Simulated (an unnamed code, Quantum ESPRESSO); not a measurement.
# Work function of Os(0001), 4 layers, one monolayer of Pt on hcp sites, part 4 of 6

Wanted: work functions and the surface dipole of Os(0001), 4 layers, one monolayer of Pt on hcp sites at several levels, with their cost.

Quantum ESPRESSO 7.5; plane-wave DFT, PBE, GBRV ultrasoft pseudopotentials; geometry and cross-check by the unnamed code with PAW datasets.

So far. Step 8 (SCF with pw.x: open boundaries by the effective …): The upper level is 5.425 eV against 5.419 eV from the periodic run.

**9. SCF with pw.x: PBEsol, PseudoDojo norm-conserving**

Next, another level on the same atoms.

Level of this step: plane-wave DFT, PBEsol, PseudoDojo norm-conserving pseudopotentials (Quantum ESPRESSO 7.5).

dojo-pbesol.in reads:

```
&control
  prefix = 'dojo-pbesol'
  outdir = './out'
  pseudo_dir = './pseudo'
  calculation = 'scf'
  tprnfor = .true.
/
&system
  ibrav = 0
  nat = 5
  ntyp = 2
  ecutwfc = 76
  ecutrho = 304
  occupations = 'smearing'
  smearing = 'mv'
  degauss = 0.02
  assume_isolated = 'esm'
  esm_bc = 'bc1'
/
&electrons
  conv_thr = 1e-07
  mixing_beta = 0.4
  electron_maxstep = 120
  mixing_mode = 'local-TF'
/
ATOMIC_SPECIES
  Os  190.2300  Os.dojo-sr-pbesol-0.4.1-standard.upf
  Pt  195.0840  Pt.dojo-sr-pbesol-0.4.1-standard.upf
CELL_PARAMETERS angstrom
  2.74000000001769 0.00000000000000 0.00000000000000
  1.37000000000884 2.37290960638468 0.00000000000000
  0.00000000000000 0.00000000000000 25.48969000000000
ATOMIC_POSITIONS crystal
  Os  0.666666666667 0.666666666667 -0.172090067862
  Os  -0.000000000000 -0.000000000000 -0.087223206062
  Os  0.666666666667 0.666666666667 -0.001711080989
  Os  -0.000000000000 -0.000000000000 0.081340935131
  Pt  0.666666666667 0.666666666667 0.172090067862
K_POINTS automatic
  12 12 1 0 0 0
```

Command:

```sh
OMP_NUM_THREADS=1 mpirun -n 4 pw.x -nk 4 -in dojo-pbesol.in > dojo-pbesol.out
```

The program printed:

```text
[banner, memory and clock lines left out]
Program PWSCF v.7.5 starts
[citation notice left out]

[...]
Message from routine setup:
[...]
bravais-lattice index     =            0
     lattice parameter (alat)  =       5.1778  a.u.
     unit-cell volume          =    1118.3891 (a.u.)^3
     number of atoms/cell      =            5
     number of atomic types    =            2
     number of electrons       =        82.00
     number of Kohn-Sham states=           49
     kinetic-energy cutoff     =      76.0000  Ry
     charge density cutoff     =     304.0000  Ry
     scf convergence threshold =      1.0E-07
     mixing beta               =       0.4000
     number of iterations used =            8  local-TF  mixing
     Exchange-correlation= PBESOL
                           (   1   4  10   8   0   0   0)

     Effective Screening Medium Method
     Boundary Conditions: Vacuum-Slab-Vacuum
     total charge in unit cell        =   0.0000
     grid points for fit at edges     =        4

[...]
PseudoPot. # 1 for Os read from file:
     ./pseudo/Os.dojo-sr-pbesol-0.4.1-standard.upf
     Pseudo is Norm-conserving + core correction, Zval = 16.0
     Generated using ONCVPSP code by D. R. Hamann
     Using radial grid of 1328 points,  8 beta functions with:
                l(1) =   0
                l(2) =   0
                l(3) =   1
                l(4) =   1
                l(5) =   2
                l(6) =   2
                l(7) =   3
                l(8) =   3

     PseudoPot. # 2 for Pt read from file:
     ./pseudo/Pt.dojo-sr-pbesol-0.4.1-standard.upf
     Pseudo is Norm-conserving + core correction, Zval = 18.0
     Generated using ONCVPSP code by D. R. Hamann
     Using radial grid of 1358 points,  8 beta functions with:
                l(1) =   0
                l(2) =   0
                l(3) =   1
                l(4) =   1
                l(5) =   2
                l(6) =   2
                l(7) =   3
                l(8) =   3

     atomic species   valence    mass     pseudopotential
     Os               16.00   190.23000     Os( 1.00)
     Pt               18.00   195.08400     Pt( 1.00)

      6 Sym. Ops. (no inversion) found

[...]
number of k points=    19  Marzari-Vanderbilt smearing, width (Ry)=  0.0200
[...]
Dense  grid:   100161 G-vectors     FFT dimensions: (  30,  30, 270)

     Initial potential from superposition of free atoms

     starting charge      81.9991, renormalised to      82.0000

     negative rho (up, down):  4.132E-05 0.000E+00
     Starting wfcs are   50 randomized atomic wfcs

     Self-consistent Calculation

     iteration #  1     ecut=    76.00 Ry     beta= 0.40
     Davidson diagonalization with overlap
     ethr =  1.00E-02,  avg # of iterations =  5.1

     negative rho (up, down):  2.973E-08 0.000E+00

     total energy              =   -1069.53986838 Ry
     estimated scf accuracy    <      10.25285976 Ry

     iteration #  2     ecut=    76.00 Ry     beta= 0.40
[...]
total energy              =   -1069.81304552 Ry
     estimated scf accuracy    <       0.17136746 Ry

     iteration #  3     ecut=    76.00 Ry     beta= 0.40
[...]
c_bands:  4 eigenvalues not converged
     c_bands:  3 eigenvalues not converged
[...]
total energy              =   -1070.33632868 Ry
     estimated scf accuracy    <       0.31967872 Ry

     iteration #  4     ecut=    76.00 Ry     beta= 0.40
[...]
total energy              =   -1070.23621001 Ry
     estimated scf accuracy    <       0.30195823 Ry

     iteration #  5     ecut=    76.00 Ry     beta= 0.40
[...]
total energy              =   -1070.23931199 Ry
     estimated scf accuracy    <       0.05259758 Ry

     iteration #  6     ecut=    76.00 Ry     beta= 0.40
[...]
c_bands:  2 eigenvalues not converged
[...]
total energy              =   -1070.25767686 Ry
     estimated scf accuracy    <       0.01338362 Ry

[...]
iteration # 29     ecut=    76.00 Ry     beta= 0.40
[...]
c_bands:  1 eigenvalues not converged
[...]
negative rho (up, down):  4.562E-05 0.000E+00

[...]
total energy              =   -1070.26704066 Ry
     estimated scf accuracy    <       0.00000029 Ry

     iteration # 30     ecut=    76.00 Ry     beta= 0.40
[...]
negative rho (up, down):  4.429E-05 0.000E+00

[...]
total energy              =   -1070.26704132 Ry
     estimated scf accuracy    <       0.00000023 Ry

     iteration # 31     ecut=    76.00 Ry     beta= 0.40
[...]
negative rho (up, down):  3.247E-05 0.000E+00

[...]
total energy              =   -1070.26704648 Ry
     estimated scf accuracy    <       0.00000015 Ry

     iteration # 32     ecut=    76.00 Ry     beta= 0.40
[...]
End of self-consistent calculation

          k = 0.0000 0.0000 0.0000 ( 12463 PWs)   bands (ev):

  -104.0945 -92.3642 -92.3122 -92.1684 -91.8645 -58.0677 -58.0677 -58.0226
   -52.1433 -51.7606 -51.3467 -51.3467 -51.3159 -51.2657 -51.2657 -51.0999
   -51.0999 -51.0756 -50.7795 -50.7795 -16.0733 -14.8503 -13.7286 -13.1194
   -12.9849  -9.3840  -9.0055  -9.0055  -8.8172  -8.8172  -8.6889  -8.6831
    -8.6831  -8.5501  -8.1512  -8.1512  -7.7488  -7.7488  -7.7338  -6.8373
    -6.8373  -6.1392  -6.1392  -5.9198  -5.2423  -5.1179  -5.1179  -4.1657
    -4.1657

          k = 0.0000 0.0962 0.0000 ( 12503 PWs)   bands (ev):

  -104.0928 -92.3595 -92.3089 -92.1651 -91.8609 -58.0957 -58.0745 -58.0190
   -52.1257 -51.7610 -51.3889 -51.3741 -51.3617 -51.2765 -51.2618 -51.1498
   -51.1102 -51.0735 -50.8261 -50.7907 -15.7998 -14.5919 -13.4633 -12.8676
   -12.7093  -9.5512  -9.1819  -9.1078  -9.0457  -8.8220  -8.7997  -8.6053
    -8.4936  -8.4817  -8.2728  -8.0121  -7.9483  -7.6225  -7.5765  -7.1766
    -6.9296  -6.5682  -6.1902  -6.0664  -5.5455  -5.1744  -4.7840  -4.1597
    -3.7908

[...]
the Fermi energy is    -5.5256 ev

!    total energy              =   -1070.26706423 Ry
     estimated scf accuracy    <       0.00000005 Ry
     smearing contrib. (-TS)   =       0.00094478 Ry
     internal energy E=F+TS    =   -1070.26800902 Ry

     The total energy is F=E-TS. E is the sum of the following terms:
     one-electron contribution =   24874.85788046 Ry
     hartree contribution      =  -12471.03809549 Ry
     xc contribution           =    -211.20704832 Ry
     ewald contribution        =  -13262.88074567 Ry

     convergence has been achieved in  32 iterations

     Forces acting on atoms (cartesian axes, Ry/au):

     atom    1 type  1   force =     0.00000000    0.00000000    0.03835992
     atom    2 type  1   force =     0.00000000    0.00000000   -0.01895754
     atom    3 type  1   force =     0.00000000    0.00000000    0.00135970
     atom    4 type  1   force =     0.00000000    0.00000000   -0.00649561
     atom    5 type  2   force =     0.00000000    0.00000000   -0.01410929

     Total force =     0.045541     Total SCF correction =     0.002901

[...]
```

Read from the output:

```
free energy                                                    : -14561.7252 eV
Fermi energy                                                   : -5.526 eV
vacuum line at the lower end of the cell, over the Fermi level : 5.491 eV
vacuum line at the upper end of the cell, over the Fermi level : 5.561 eV
```

The potential energy, planar mean oscillates, so the rows of the table below give means over windows of 2.17 Å about each position, cut where the curve ends. Its maxima inside the range that stand out by 2 % of the span (Å: eV): -3.3: -2.54, -1.1: -2.66, 1.0: -3.26, 3.3: -0.678. Its minima: -4.3: -38.6, -2.3: -39.2, 0.0: -39.2, 2.1: -39.2, 4.3: -39.8.

Electrostatic potential energy of an electron; zero at the Fermi level. Potential energy, planar mean against z; means over each step:

| z (Å) | potential energy, planar mean (eV) |
| --- | --- |
| -11.66 | 5.49 |
| -9.49 | 5.49 |
| -7.32 | 5.38 |
| -5.15 | -12.7 |
| -2.98 | -18.4 |
| -0.81 | -18.4 |
| 1.36 | -19.1 |
| 3.53 | -15.9 |
| 5.70 | -1.60 |
| 7.88 | 5.55 |
| 10.04 | 5.56 |
| 12.21 | 5.56 |

The upper face goes from 5.425 eV (PBE, GBRV) to 5.561 eV, a change of +0.135 eV.

**10. Ground state: RPBE, GBRV ultrasoft**

Level of this step: plane-wave DFT, RPBE, GBRV ultrasoft pseudopotentials made under PBE (Quantum ESPRESSO 7.5). input_dft overrides the functional of the files.

gbrv-rpbe.in, as its differences from the input of step 9:

```diff
@@ -1,3 +1,3 @@
 &control
-  prefix = 'dojo-pbesol'
+  prefix = 'gbrv-rpbe'
   outdir = './out'
@@ -11,4 +11,5 @@
   ntyp = 2
-  ecutwfc = 76
-  ecutrho = 304
+  ecutwfc = 40
+  ecutrho = 200
+  input_dft = 'rpbe'
   occupations = 'smearing'
@@ -26,4 +27,4 @@
 ATOMIC_SPECIES
-  Os  190.2300  Os.dojo-sr-pbesol-0.4.1-standard.upf
-  Pt  195.0840  Pt.dojo-sr-pbesol-0.4.1-standard.upf
+  Os  190.2300  os_pbe_v1.2.uspp.F.UPF
+  Pt  195.0840  pt_pbe_v1.4.uspp.F.UPF
 CELL_PARAMETERS angstrom
```

Command:

```sh
OMP_NUM_THREADS=1 mpirun -n 4 pw.x -nk 4 -in gbrv-rpbe.in > gbrv-rpbe.out
```

The program printed:

```text
[banner, memory and clock lines left out]
Program PWSCF v.7.5 starts
[citation notice left out]

[...]
Message from routine setup:
[...]
bravais-lattice index     =            0
     lattice parameter (alat)  =       5.1778  a.u.
     unit-cell volume          =    1118.3891 (a.u.)^3
     number of atoms/cell      =            5
     number of atomic types    =            2
     number of electrons       =        80.00
     number of Kohn-Sham states=           48
     kinetic-energy cutoff     =      40.0000  Ry
     charge density cutoff     =     200.0000  Ry
     scf convergence threshold =      1.0E-07
     mixing beta               =       0.4000
     number of iterations used =            8  local-TF  mixing
     Exchange-correlation= RPBE
                           (   1   4  44   4   0   0   0)

     Effective Screening Medium Method
     Boundary Conditions: Vacuum-Slab-Vacuum
     total charge in unit cell        =   0.0000
     grid points for fit at edges     =        4

[...]
PseudoPot. # 1 for Os read from file:
     ./pseudo/os_pbe_v1.2.uspp.F.UPF
     Pseudo is Ultrasoft + core correction, Zval = 16.0
     Generated by new atomic code, or converted to UPF format
     Using radial grid of  983 points,  8 beta functions with:
                l(1) =   0
                l(2) =   0
                l(3) =   1
                l(4) =   1
                l(5) =   2
                l(6) =   2
                l(7) =   3
                l(8) =   3
     Q(r) pseudized with  8 coefficients,  rinner =    1.150   1.150   1.150
                                                       1.150   1.150   1.150
                                                       1.150

     PseudoPot. # 2 for Pt read from file:
     ./pseudo/pt_pbe_v1.4.uspp.F.UPF
     Pseudo is Ultrasoft + core correction, Zval = 16.0
     Generated by new atomic code, or converted to UPF format
     Using radial grid of  985 points,  6 beta functions with:
                l(1) =   0
                l(2) =   0
                l(3) =   1
                l(4) =   1
                l(5) =   2
                l(6) =   2
     Q(r) pseudized with  8 coefficients,  rinner =    1.300   1.300   1.300
                                                       1.300   1.300

     atomic species   valence    mass     pseudopotential
     Os               16.00   190.23000     Os( 1.00)
     Pt               16.00   195.08400     Pt( 1.00)

      6 Sym. Ops. (no inversion) found

[...]
number of k points=    19  Marzari-Vanderbilt smearing, width (Ry)=  0.0200
[...]
Dense  grid:    53443 G-vectors     FFT dimensions: (  24,  24, 225)

     Smooth grid:    38353 G-vectors     FFT dimensions: (  24,  24, 200)

     Initial potential from superposition of free atoms

     starting charge      77.4998, renormalised to      80.0000

     negative rho (up, down):  6.810E-01 0.000E+00
     Starting wfcs are   64 randomized atomic wfcs

     Self-consistent Calculation

     iteration #  1     ecut=    40.00 Ry     beta= 0.40
     Davidson diagonalization with overlap
     ethr =  1.00E-02,  avg # of iterations =  1.9

     negative rho (up, down):  6.409E-01 0.000E+00

     total energy              =   -1004.46999259 Ry
     estimated scf accuracy    <      42.48043553 Ry

     iteration #  2     ecut=    40.00 Ry     beta= 0.40
[...]
negative rho (up, down):  6.474E-01 0.000E+00

[...]
total energy              =   -1004.97109915 Ry
     estimated scf accuracy    <       0.87626766 Ry

     iteration #  3     ecut=    40.00 Ry     beta= 0.40
[...]
negative rho (up, down):  6.643E-01 0.000E+00

[...]
total energy              =   -1005.01602926 Ry
     estimated scf accuracy    <       0.55292356 Ry

     iteration #  4     ecut=    40.00 Ry     beta= 0.40
[...]
negative rho (up, down):  6.816E-01 0.000E+00

[...]
total energy              =   -1004.97998993 Ry
     estimated scf accuracy    <       0.14602020 Ry

     iteration #  5     ecut=    40.00 Ry     beta= 0.40
[...]
c_bands:  5 eigenvalues not converged
[...]
negative rho (up, down):  6.772E-01 0.000E+00

[...]
total energy              =   -1005.09178202 Ry
     estimated scf accuracy    <       0.04222211 Ry

     iteration #  6     ecut=    40.00 Ry     beta= 0.40
[...]
negative rho (up, down):  6.780E-01 0.000E+00

[...]
total energy              =   -1005.09841240 Ry
     estimated scf accuracy    <       0.01165184 Ry

[...]
iteration # 19     ecut=    40.00 Ry     beta= 0.40
[...]
negative rho (up, down):  6.609E-01 0.000E+00

[...]
total energy              =   -1005.10906841 Ry
     estimated scf accuracy    <       0.00000210 Ry

     iteration # 20     ecut=    40.00 Ry     beta= 0.40
[...]
negative rho (up, down):  6.608E-01 0.000E+00

[...]
total energy              =   -1005.10912454 Ry
     estimated scf accuracy    <       0.00000114 Ry

     iteration # 21     ecut=    40.00 Ry     beta= 0.40
[...]
negative rho (up, down):  6.608E-01 0.000E+00

[...]
total energy              =   -1005.10912108 Ry
     estimated scf accuracy    <       0.00000015 Ry

     iteration # 22     ecut=    40.00 Ry     beta= 0.40
[...]
c_bands:  1 eigenvalues not converged
[...]
negative rho (up, down):  6.608E-01 0.000E+00

[...]
End of self-consistent calculation

          k = 0.0000 0.0000 0.0000 (  4765 PWs)   bands (ev):

   -92.1414 -92.0896 -91.9360 -91.6240 -57.8204 -57.8204 -57.7803 -51.9270
   -51.5462 -51.1392 -51.1392 -51.1035 -51.0591 -51.0591 -50.8861 -50.8861
   -50.8632 -50.5592 -50.5592 -15.7456 -14.5142 -13.3933 -12.7889 -12.6605
    -9.0794  -8.6958  -8.6958  -8.5182  -8.5182  -8.3909  -8.3861  -8.3861
    -8.2544  -7.8546  -7.8546  -7.4511  -7.4511  -7.4348  -6.5545  -6.5545
    -5.8585  -5.8585  -5.6044  -4.9395  -4.8381  -4.8381  -3.8876  -3.8867

          k = 0.0000 0.0962 0.0000 (  4747 PWs)   bands (ev):

   -92.1367 -92.0864 -91.9327 -91.6205 -57.8481 -57.8271 -57.7767 -51.9094
   -51.5467 -51.1809 -51.1638 -51.1541 -51.0697 -51.0529 -50.9355 -50.8964
   -50.8611 -50.6055 -50.5704 -15.4727 -14.2560 -13.1284 -12.5384 -12.3860
    -9.2480  -8.8709  -8.8099  -8.7490  -8.5132  -8.5000  -8.3071  -8.1971
    -8.1858  -7.9759  -7.7149  -7.6524  -7.3256  -7.2803  -6.8884  -6.6449
    -6.2759  -5.9088  -5.7741  -5.2464  -4.8946  -4.4956  -3.8821  -3.5141

[...]
the Fermi energy is    -5.2385 ev

!    total energy              =   -1005.10907708 Ry
     estimated scf accuracy    <       0.00000010 Ry
     smearing contrib. (-TS)   =       0.00101203 Ry
     internal energy E=F+TS    =   -1005.11008911 Ry

     The total energy is F=E-TS. E is the sum of the following terms:
     one-electron contribution =   23428.64148684 Ry
     hartree contribution      =  -11743.59077558 Ry
     xc contribution           =    -206.85529311 Ry
     ewald contribution        =  -12483.30550726 Ry

     convergence has been achieved in  22 iterations

     negative rho (up, down):  6.608E-01 0.000E+00

     Forces acting on atoms (cartesian axes, Ry/au):

     atom    1 type  1   force =     0.00000000    0.00000000    0.01378131
     atom    2 type  1   force =     0.00000000    0.00000000   -0.01882990
     atom    3 type  1   force =     0.00000000    0.00000000   -0.00020981
     atom    4 type  1   force =     0.00000000    0.00000000   -0.00304316
     atom    5 type  2   force =     0.00000000    0.00000000    0.00797884

     Total force =     0.024849     Total SCF correction =     0.001944

[...]
```

This step gave:

* free energy: -13675.2057 eV
* Fermi energy: -5.239 eV
* vacuum line at the lower end of the cell, over the Fermi level: 5.227 eV
* vacuum line at the upper end of the cell, over the Fermi level: 5.250 eV

The potential energy, planar mean oscillates, so the rows of the table below give means over windows of 1.13 Å about each position, cut where the curve ends. Its maxima inside the range that stand out by 2 % of the span (Å: eV): -4.4: -10.6, -3.3: -2.83, -2.3: -11.3, -1.1: -2.93, 0.0: -11.3, 1.0: -3.51, 2.0: -11.0, 3.3: -0.914. Its minima: -4.8: -13.7, -4.0: -14.0, -2.6: -14.5, -1.8: -14.6, -0.5: -14.6, 0.3: -14.5, 1.7: -14.3, 2.5: -14.4, 4.4: -26.0.

Electrostatic potential energy of an electron; zero at the Fermi level. Potential energy, planar mean against z; means over each step:

```csv
z (Å),"potential energy, planar mean (eV)"
-12.12,5.23
-11.00,5.23
-9.87,5.23
-8.74,5.23
-7.61,5.20
-6.48,4.74
-5.35,-3.28
-4.22,-12.0
-3.09,-7.67
-1.96,-11.9
-0.83,-8.21
0.30,-11.4
1.43,-9.25
2.56,-9.88
3.69,-10.1
4.82,-15.1
5.95,3.83
7.08,5.19
8.21,5.25
9.34,5.25
10.47,5.25
11.60,5.25
```

The upper face goes from 5.425 eV (PBE, GBRV) to 5.250 eV, a change of -0.175 eV.

(Continued in part 5 of 6.)

[Logs are printed without paths, hosts, clocks, repeated set-up lines and the standing remarks that a program may print on its own settings, such as how far it seeks lower states.]

[Hosts, paths, dates, database ids (printed as entryN), source tags and the programs' standing remarks are cut or masked in the printed files.]

[Maps of the electrostatic potential energy from the unnamed code leave out the sawtooth potential of an applied field or a dipole correction, so their vacuum need not be flat; planar profiles and work functions include it.]
